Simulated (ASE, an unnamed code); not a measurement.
## Coherent Ti-rich inclusion in Sn (216 atoms): support functions against a reference

Wanted: errors and times of a linear-scaling basis for coherent Ti-rich inclusion in Sn (216 atoms). A setting counts as converged where the r.m.s. difference of forces stays under 1 % of the r.m.s. force.

Method: Kohn-Sham DFT, PBE, PAW (set soft_2), plane waves, in the unnamed code.

## Step 1: Set-up

The cell holds 216 atoms: 195 Sn and 21 Ti. Cell: a = 19.467 Å, b = 19.467 Å, c = 19.467 Å, α = 90.0°, β = 90.0°, γ = 90.0°. It derives from Sn and Ti (diamond-structure), repeated 3×3×3. Diamond-structure Sn (a = 6.489 Å), 3 x 3 x 3 conventional cells, Sn replaced by Ti within 5.73 Å of the centre; not relaxed, displaced by a Gaussian of 0.02 Å. Nearest the centre at fractional (0.543, 0.509, 0.530): Ti110 at 2.17 Å, Ti179 at 2.49 Å, Ti112 at 2.75 Å, Ti119 at 2.80 Å, Ti108 at 3.04 Å, Ti133 at 3.27 Å, Ti109 at 3.56 Å, Ti106 at 3.79 Å.

What the set-up can't give: Only the Γ point is sampled, in a cell whose shortest periodic width is 19 Å.

## Step 2: Plane-wave single point

This run is the reference for what follows, at a cutoff of 420 eV.

input.yaml reads:

```yaml
crystal:
  lattice:
    - [19.467, 0.0, 0.0]
    - [0.0, 19.467, 0.0]
    - [0.0, 0.0, 19.467]
  atoms:
    - { symbol: Sn, position: [0.99873, 0.99864, 0.9992] }
    - { symbol: Sn, position: [0.08376, 0.08551, 0.08552] }
    - { symbol: Sn, position: [0.9997, 0.16735, 0.16664] }
    - { symbol: Sn, position: [0.08307, 0.25033, 0.24848] }
    - { symbol: Sn, position: [0.16639, 0.99886, 0.16817] }
    - { symbol: Sn, position: [0.25036, 0.08289, 0.24993] }
    - { symbol: Sn, position: [0.16838, 0.16743, 0.00041] }
    - { symbol: Sn, position: [0.24785, 0.25069, 0.08236] }
    - { symbol: Sn, position: [0.00062, 0.00078, 0.33312] }
    - { symbol: Sn, position: [0.08386, 0.08339, 0.41536] }
    - { symbol: Sn, position: [0.9995, 0.16723, 0.49773] }
    - { symbol: Sn, position: [0.08115, 0.25052, 0.58334] }
    - { symbol: Sn, position: [0.16593, 0.00108, 0.49836] }
    - { symbol: Sn, position: [0.25071, 0.08327, 0.58286] }
    - { symbol: Sn, position: [0.16477, 0.16681, 0.33391] }
    - { symbol: Sn, position: [0.24834, 0.25113, 0.41663] }
    - { symbol: Sn, position: [0.99997, 0.99974, 0.66758] }
    - { symbol: Sn, position: [0.08281, 0.08212, 0.74753] }
    - { symbol: Sn, position: [0.99862, 0.16551, 0.83243] }
    - { symbol: Sn, position: [0.08393, 0.24848, 0.91723] }
    - { symbol: Sn, position: [0.16619, 0.99948, 0.83418] }
    - { symbol: Sn, position: [0.25007, 0.08256, 0.91768] }
    - { symbol: Sn, position: [0.16731, 0.16715, 0.66487] }
    - { symbol: Sn, position: [0.25137, 0.24969, 0.7499] }
    - { symbol: Sn, position: [0.99871, 0.33534, 0.99934] }
    - { symbol: Sn, position: [0.08439, 0.41628, 0.08248] }
    - { symbol: Sn, position: [0.0009, 0.50052, 0.16672] }
    - { symbol: Sn, position: [0.08322, 0.58145, 0.24859] }
    - { symbol: Sn, position: [0.16459, 0.33404, 0.16596] }
    - { symbol: Sn, position: [0.25086, 0.41644, 0.25126] }
    - { symbol: Sn, position: [0.16736, 0.50077, 0.99989] }
    - { symbol: Sn, position: [0.24944, 0.58426, 0.0838] }
    [... 178 atom lines left out ...]
    - { symbol: Sn, position: [0.666, 0.83477, 0.83292] }
    - { symbol: Sn, position: [0.7494, 0.91464, 0.91801] }
    - { symbol: Sn, position: [0.83262, 0.66595, 0.8321] }
    - { symbol: Sn, position: [0.91748, 0.7504, 0.91893] }
    - { symbol: Sn, position: [0.83406, 0.83164, 0.66396] }
    - { symbol: Sn, position: [0.91543, 0.91694, 0.74961] }
kpoints:
  mp_grid: { grid: [1, 1, 1] }
hamiltonian:
  xc: pbe
scf:
  occupations: { method: methfessel_paxton, width: 0.15 }
output:
  forces: true
  stress: true
  populations: intrinsic
  dos:
    method: { smearing: { sigma: 0.15 } }
    de: 0.1
    projected:
      site_lists:
        Sn: [Sn]
        Ti: [Ti]
        inclusion: [83, 87, 105, 106, 107, 108, 109, 110, 111, 113, 118, 119, 132, 133, 176, 177, 178, 179, 184, 200, 208]
  eigenvalues: true
  write_density: true
  write_potential: true
  volumetric_format: npy
```

Started as:

```console
$ dft run input.yaml --threads 32 --pin off --max-ram 143360MiB --backend cuda --events-out ev --progress --plain --runs-dir out
```

The program printed:

```text
Engine: dft, aarch64-unknown-linux-gnu
Pseudopotentials: kind: paw
Pseudopotential: Sn, paw, valence charge 14, recommended cutoff 420 eV (normal), Sn.paw
Pseudopotential: Ti, paw, valence charge 12, recommended cutoff 420 eV (normal), Ti.paw
Functional definition: PBE
  parameter kappa = 0.804
  parameter beta = 0.066725
  exchange = pbe_x(kappa = kappa, mu = beta*pi^2/3)
  correlation = pbe_c(beta = beta)
device memory: the entry about to start is reckoned to put 29.4 GiB on a device that reports 182.5 GiB free
GPU FFT provider: cuFFT
GPU libraries: cuBLAS 13.8.1, cuFFT 12.4.0, cuSOLVER 12.3.2
GPU matrix products: emulated (plane waves: as basis.precision tells), large ones in fixed point in workspaces of 1.00 GiB
Crystal: 216 atoms, lattice volume = 7377.294 Å³
Basis set: ecut = 420 eV, 144253 PW (Γ), exchange–correlation on 270×270×270 points (8 copies of the dense FFT grid, shifted against one another)
Bands: 1790, of which v1, the nominal top of the filled ones, is band 1491 counted from 1 (1490 counted from 0)
Symmetry: 1 space group operations
Space group: P1 (ITA 1), of the structure as read, at distance tolerance 1.9e-4 Å
k-points: 1
Non-local potential: Sn, projectors of the file, l = 0: 2, l = 1: 2, l = 2: 2, l = 3: 2
Non-local potential: Ti, projectors of the file, l = 0: 3, l = 1: 2, l = 2: 3, l = 3: 1
PAW form: soft (Blöchl's): semilocal exchange-correlation on the pseudo side does not see the compensation charge
PAW one-centre angular grid: Sn, 590 points (default); XC on 64 Gauss nodes
PAW one-centre angular grid: Ti, 590 points (default); XC on 64 Gauss nodes
Initial density: superposition of atomic densities (neutral atoms: chi_scale 0, normalization atom), corrected by the library's trained network
Initial wavefunctions: pseudopotential atomic-orbital guess
GPU buffer pool allocated for 2460375 grid points (all kernels)
GPU transforms: local potential and band sums: pruned to the plane-wave sphere, on 135×135×135
Functional: x = pbe(κ = 0.804, μ = 0.219515), c = pbe(β = 0.066725)
SCF iter   1: F=—  HF=-1227157.208262 eV  |F-HF|=—  |Δ(HF+E_count)|=         —  Δρ=1.32e-2  dr2=1.33e2  ethr=1.77e-3  ⟨swp⟩=6.0  Hψ=6746  notcnv=0
preconditioner: auto → LDOS  [metal: Δε(μ)=0.010 eV  Ē_g=18.250 eV  σ=0.150 eV  W_gap=0.06  n_scr=1574 (ndim 8)  ℏωp=22.9 eV  f_vac=0.080  D(μ)=122.37/eV (n_scr^D=618)  β→1.0]
SCF iter   2: F=—  HF=-1227155.503327 eV  |F-HF|=—  |Δ(HF+E_count)|=    1.70e0  S|Δr|=    0.00e0  Δρ=1.14e-2  dr2=4.40e1  ethr=1.77e-3  ⟨swp⟩=2.0  Hψ=2099  notcnv=0  defer=156
SCF iter   3: F=—  HF=-1227154.246877 eV  |F-HF|=—  |Δ(HF+E_count)|=    1.26e0  S|Δr|=    0.00e0  Δρ=3.19e-3  dr2=3.08e0  ethr=1.48e-3  ⟨swp⟩=2.0  Hψ=1611  notcnv=0  defer=156
SCF iter   4: F=—  HF=-1227154.230942 eV  |F-HF|=—  |Δ(HF+E_count)|=   1.59e-2  S|Δr|=    0.00e0  Δρ=1.38e-3  dr2=3.97e-1  ethr=1.03e-4  ⟨swp⟩=2.0  Hψ=1812  notcnv=0  defer=156
SCF iter   5: F=—  HF=-1227154.176141 eV  |F-HF|=—  |Δ(HF+E_count)|=   5.48e-2  S|Δr|=    0.00e0  Δρ=5.68e-4  dr2=6.66e-2  ethr=1.33e-5  ⟨swp⟩=2.0  Hψ=1885  notcnv=0  defer=156
SCF iter   6: F=—  HF=-1227154.174962 eV  |F-HF|=—  |Δ(HF+E_count)|=   1.18e-3  S|Δr|=    0.00e0  Δρ=2.97e-4  dr2=1.60e-2  ethr=2.23e-6  ⟨swp⟩=1.0  Hψ=2059  notcnv=0  defer=1
SCF iter   7: F=—  HF=-1227154.188805 eV  |F-HF|=—  |Δ(HF+E_count)|=   1.38e-2  S|Δr|=    0.00e0  Δρ=1.77e-4  dr2=5.28e-3  ethr=5.35e-7  ⟨swp⟩=2.0  Hψ=1809  notcnv=0  defer=1
SCF iter   8: F=—  HF=-1227154.175066 eV  |F-HF|=—  |Δ(HF+E_count)|=   1.37e-2  S|Δr|=    0.00e0  Δρ=1.24e-4  dr2=2.69e-3  ethr=1.77e-7  ⟨swp⟩=2.0  Hψ=1797  notcnv=0  defer=1
SCF iter   9: F=—  HF=-1227154.175038 eV  |F-HF|=—  |Δ(HF+E_count)|=   2.84e-5  S|Δr|=    0.00e0  Δρ=7.31e-5  dr2=9.26e-4  ethr=9.02e-8  ⟨swp⟩=2.0  Hψ=1708  notcnv=0  defer=1
SCF iter  10: F=—  HF=-1227154.175060 eV  |F-HF|=—  |Δ(HF+E_count)|=   2.21e-5  S|Δr|=    0.00e0  Δρ=3.94e-5  dr2=2.81e-4  ethr=3.11e-8  ⟨swp⟩=2.0  Hψ=1774  notcnv=0  defer=1
SCF iter  11: F=—  HF=-1227154.195611 eV  |F-HF|=—  |Δ(HF+E_count)|=   2.06e-2  S|Δr|=    0.00e0  Δρ=2.32e-5  dr2=9.49e-5  ethr=9.43e-9  ⟨swp⟩=2.0  Hψ=1800  notcnv=0  defer=1
SCF iter  12: F=—  HF=-1227154.195588 eV  |F-HF|=—  |Δ(HF+E_count)|=   2.26e-5  S|Δr|=    0.00e0  Δρ=1.02e-5  dr2=1.99e-5  ethr=3.18e-9  ⟨swp⟩=2.0  Hψ=1800  notcnv=0  defer=1
SCF iter  13: F=—  HF=-1227154.195588 eV  |F-HF|=—  |Δ(HF+E_count)|=   4.29e-7  S|Δr|=    0.00e0  Δρ=5.59e-6  dr2=5.54e-6  ethr=6.68e-10  ⟨swp⟩=2.0  Hψ=1798  notcnv=0  defer=1
SCF iter  14: F=—  HF=-1227154.195589 eV  |F-HF|=—  |Δ(HF+E_count)|=   1.28e-7  S|Δr|=    0.00e0  Δρ=3.67e-6  dr2=2.39e-6  ethr=1.86e-10  ⟨swp⟩=2.0  Hψ=1708  notcnv=0  defer=1
SCF iter  15: F=—  HF=-1227154.195589 eV  |F-HF|=—  |Δ(HF+E_count)|=   1.21e-8  S|Δr|=    0.00e0  Δρ=2.48e-6  dr2=1.11e-6  ethr=8.02e-11  ⟨swp⟩=2.0  Hψ=1797  notcnv=0  defer=1
SCF iter  16: F=—  HF=-1227154.195589 eV  |F-HF|=—  |Δ(HF+E_count)|=   9.78e-9  S|Δr|=    0.00e0  Δρ=1.47e-6  dr2=3.84e-7  ethr=3.74e-11  ⟨swp⟩=2.0  Hψ=1797  notcnv=0  defer=1
SCF iter  17: F=—  HF=-1227154.195589 eV  |F-HF|=—  |Δ(HF+E_count)|=   3.77e-8  S|Δr|=    0.00e0  Δρ=9.00e-7  dr2=1.36e-7  ethr=1.29e-11  ⟨swp⟩=2.0  Hψ=1798  notcnv=0  defer=1
SCF iter  18: F=-1227154.195588 eV  HF=-1227154.195589 eV  |F-HF|=3.84e-8  |Δ(HF+E_count)|=  4.66e-10  S|Δr|=    0.00e0  Δρ=5.44e-7  dr2=4.58e-8  ethr=3.35e-12  ⟨swp⟩=15.0  Hψ=12578  notcnv=0
SCF 1 converged in 18 iterations: F = -1227154.195588 eV  dr2 = 4.58e-8
  greatest PAW one-centre occupation: 0.999 electrons in one spin orbital (limit 2), on the Ti atom at site 108 (counted from 0), in its partial waves of l = 0
SCF converged after 18 iterations
Stability not checked: this state was not tested for a lower state beside it, because cold or Methfessel-Paxton smearing, or corrected tetrahedra, fill the levels in a way that the test cannot read (fill_not_monotonic; see scf.lower_state_search)
Free energy (F): -1227154.195588 eV
Harris-Foulkes:  -1227154.195589 eV  (|F-HF|=3.84e-8)
Internal energy: -1227154.185953 eV  (E = F + TS)
E sigma→0 (E₀):  -1227154.193180 eV
Entropy (-TS):   -0.009635 eV (-0.045 meV/atom)
Fermi energy:    7.344356 eV
Step filling:    the computed levels leave a gap of 0.0124 eV = 0.1 smearing widths at the electron count; against every level under it full and every level over it empty, smearing changes F+E_penalty+E_count by +3.239 meV and its σ→0 estimate by +5.648 meV
--- Per-component energies (eV) ---
  E_band       = -29602.785502
  E_kinetic    = 42212.052099
  E_local      = -253950.477716  (includes V_loc(G=0)·N_el)
  E_nonlocal   = -5999.922606
  E_hartree    = 141336.583897
  E_xc         = -76493.835188
  E_vxc        = -21118.942834  (∫ρ·V_xc dr)
  E_paw        = -828917.376147  (= ΣΔE_a)
  E_vpaw       = -73418.674784  (= ΣTr[D̂ρ^β])
  E_aug_tail   = 0.002546  (compensation charges beyond the density's cutoff)
  E_ewald      = -245341.212838
  E_smearing   = -0.009635  (= −TS)
  E_closure    = -0.000000  (closes the sum)
  Σ components = -1227154.195588   (vs F -1227154.195588, Δ=0.00e0)
--- Forces (eV/Å), atoms counted from 1 ---
[... 216 lines of forces left out ...]
  max |Σ_I F_I| component: 4.16e-5 eV/Å
--- Stress (GPa, compression-positive) ---
        2.460092       0.054401       0.028123
        0.054401       2.434610      -0.135143
        0.028123      -0.135143       2.419566
  P = ⅓ Tr σ = 2.4381 GPa (24.381 kbar)
--- Band table (eV) ---
[... left out ...]
--- intrinsic populations: 216 sites ---
  site symbol       q [e]
[... 216 lines, one an atom, left out ...]
  spilling = 0.000000 (of n_electrons = 2982.000000)
```

It took 9.6 s on 1 × NVIDIA GB200 with 32 threads of Arm Neoverse V2, shared host; peak memory 3.7 GiB.

That memory is the host's; the program planned up to 29.4 GiB on the GPU. Forces of this run were stored rounded, and per-atom blocks of the log weren't kept.

Read from the output:

```
free energy                             : -1227154.1956 eV
free energy per atom                    : -5681.2694 eV/atom
SCF cycles                              : 18
pressure                                : 2.438 GPa
r.m.s. force component                  : 0.2627 eV/Å
longest force                           : 1.046 eV/Å
Fermi energy                            : 7.344 eV
levels partly filled by over 2 per cent : 16
```

The r.m.s. force component of 0.26 eV/Å sets the scale for the differences below.

## Step 3: Support functions low

With localised support functions most steps grow linearly with size, though the diagonalisation grows faster unless the density matrix is cut; this run measures error and cost at this size. The level low gives here a grid of 90×90×90 points and a radius of 4.84 Å.

This step: Kohn-Sham DFT, PBE, PAW (set soft_2), localised support functions (low) (unnamed code).

input.yaml, the sections that differ from step 2:

```yaml
scf:
  occupations: { method: methfessel_paxton, width: 0.15 }
  eigensolver: { kind: { support_functions: { accuracy: low } } }
  max_iter: 150
output:
  forces: true
  eigenvalues: true
# crystal, kpoints, hamiltonian: as in step 2
```

The program printed:

```text
Warning: scf.eigensolver.kind.support_functions: disabling space-group detection — the functions' gradient is summed over unrotated k-points, so no spatial operation reduces the k-mesh or symmetrises the density; time reversal is kept, so that k and −k are solved as one point where they differ and the mesh holds both, and exact exchange and, on two spinor components, a DFT+U term hold to it where the run has them: [...]
settings of this run that can trade accuracy for cost: scf.eigensolver.kind.support_functions; scf.eigensolver.kind.support_functions.accuracy: low [...]
[...]
GPU FFT provider: cuFFT
GPU libraries: cuBLAS 13.8.1, cuFFT 12.4.0, cuSOLVER 12.3.2
[...]
Crystal: 216 atoms, lattice volume = 7377.294 Å³
Basis set: ecut = 420 eV, 144253 PW (Γ), exchange–correlation on 270×270×270 points (8 copies of the dense FFT grid, shifted against one another)
Bands: 1790, of which v1, the nominal top of the filled ones, is band 1491 counted from 1 (1490 counted from 0)
Symmetry: 1 space group operations
k-points: 1
[...]
GPU buffer pool allocated for 2460375 grid points (all kernels)
Eigensolver: Support functions (low, 90×90×90 points, laid for a spacing of at most 0.228497 Å, radius 4.837502 Å, 1 species' potentials softened for the grid, 2 wholly corrected for its errors in the mean over positions, 2 with the egg-box correction, energy correction by stochastic trace)
[...]
SCF iter   1: F=—  HF=-1227204.386747 eV  |F-HF|=—  |Δ(HF+E_count)|=         —  Δρ=1.78e-1  dr2=1.77e4  ethr=1.00e-1
[...]
SCF iter  18: F=—  HF=-1227154.352965 eV  |F-HF|=—  |Δ(HF+E_count)|=   2.50e-3  S|Δr|=    0.00e0  Δρ=1.62e-5  dr2=5.64e-5  ethr=7.43e-9
SCF iter  19: F=-1227154.355208 eV  HF=-1227154.355214 eV  |F-HF|=6.20e-6  |Δ(HF+E_count)|=   2.25e-3  S|Δr|=    0.00e0  Δρ=9.84e-6  dr2=1.89e-5  ethr=1.89e-9
SCF 1 converged in 19 iterations: F = -1227154.414802 eV  dr2 = 1.89e-5
[...]
SCF converged after 19 iterations
[...]
Free energy (F): -1227154.414802 eV
[...]
Internal energy: -1227154.405469 eV  (E = F + TS)
E sigma→0 (E₀):  -1227154.412469 eV
Entropy (-TS):   -0.009333 eV (-0.043 meV/atom)
Fermi energy:    7.344541 eV
[...]
Σ components = -1227154.414802   (vs F -1227154.414802, Δ=0.00e0)
--- Forces (eV/Å), atoms counted from 1 ---
[... 216 lines of forces left out ...]
  max |Σ_I F_I| component: 1.38e-2 eV/Å
--- Band table (eV) ---
[... left out ...]
```

Elapsed: 9.9 s, on 1 × NVIDIA GB200 with 32 threads; peak memory 2 GiB.

That memory is the host's; the program planned up to 10.3 GiB on the GPU.

The program notes that the band table was not solved further than the SCF left it and it switched symmetry off.

Keys that differ from the reference: support_functions.accuracy = "low" and scf.max_iter = 150.

Forces differ from the reference by 0.37 meV/Å r.m.s., 0.14 % of their size, well within a tolerance of 1 %; the energy by -1.0 meV/atom.

## Step 4: Support functions medium

The level medium is asked for. Here it resolves to the same grid and radius as in the run with support functions low, so the basis is not new.

This step: Kohn-Sham DFT, PBE, PAW (set soft_2), localised support functions (medium) (unnamed code).

input.yaml, the sections that differ from step 3:

```yaml
scf:
  occupations: { method: methfessel_paxton, width: 0.15 }
  eigensolver: { kind: { support_functions: { accuracy: medium } } }
  max_iter: 150
# crystal, kpoints, hamiltonian, output: as in step 3
```

The program printed:

```text
[...]
GPU FFT provider: cuFFT
GPU libraries: cuBLAS 13.8.1, cuFFT 12.4.0, cuSOLVER 12.3.2
[...]
Crystal: 216 atoms, lattice volume = 7377.294 Å³
Basis set: ecut = 420 eV, 144253 PW (Γ), exchange–correlation on 270×270×270 points (8 copies of the dense FFT grid, shifted against one another)
Bands: 1790, of which v1, the nominal top of the filled ones, is band 1491 counted from 1 (1490 counted from 0)
Symmetry: 1 space group operations
k-points: 1
[...]
GPU buffer pool allocated for 2460375 grid points (all kernels)
Eigensolver: Support functions (medium, 90×90×90 points, laid for a spacing of at most 0.228497 Å, radius 4.837502 Å, 1 species' potentials softened for the grid, 2 wholly corrected for its errors in the mean over positions, 2 with the egg-box correction, energy correction by stochastic trace)
[...]
SCF iter   1: F=—  HF=-1227204.386747 eV  |F-HF|=—  |Δ(HF+E_count)|=         —  Δρ=1.78e-1  dr2=1.77e4  ethr=1.00e-1
[...]
SCF iter  20: F=—  HF=-1227154.357225 eV  |F-HF|=—  |Δ(HF+E_count)|=   2.02e-3  S|Δr|=    0.00e0  Δρ=5.54e-6  dr2=6.49e-6  ethr=6.34e-10
SCF iter  21: F=-1227154.357225 eV  HF=-1227154.357226 eV  |F-HF|=8.57e-7  |Δ(HF+E_count)|=   1.49e-6  S|Δr|=    0.00e0  Δρ=2.59e-6  dr2=2.31e-6  ethr=2.18e-10
SCF 1 converged in 21 iterations: F = -1227154.414895 eV  dr2 = 2.31e-6
[...]
SCF converged after 21 iterations
[...]
Free energy (F): -1227154.414895 eV
[...]
Internal energy: -1227154.405546 eV  (E = F + TS)
E sigma→0 (E₀):  -1227154.412558 eV
Entropy (-TS):   -0.009349 eV (-0.043 meV/atom)
Fermi energy:    7.344525 eV
[...]
Σ components = -1227154.414895   (vs F -1227154.414895, Δ=0.00e0)
--- Forces (eV/Å), atoms counted from 1 ---
[... 216 lines of forces left out ...]
  max |Σ_I F_I| component: 1.31e-2 eV/Å
--- Band table (eV) ---
[... left out ...]
```

Elapsed: 12 s, on 1 × NVIDIA GB200 with 32 threads; peak memory 1.9 GiB.

That memory is the host's; the program planned up to 10.3 GiB on the GPU.

Keys that differ from the reference: support_functions.accuracy = "medium" and scf.max_iter = 150.

Forces differ from the reference by 0.34 meV/Å r.m.s., 0.13 % of their size, well within a tolerance of 1 %; the energy by -1.0 meV/atom.

(Part 1 of 3 ends here.)

[Long decimals in the printed logs are rounded to 6 places.]

[Logs are printed without paths, hosts, clocks, repeated set-up lines and the standing remarks that a program may print on its own settings, such as how far it seeks lower states.]

[Hosts, paths, dates, database ids (printed as entryN), source tags and the programs' standing remarks are cut or masked in the printed files.]
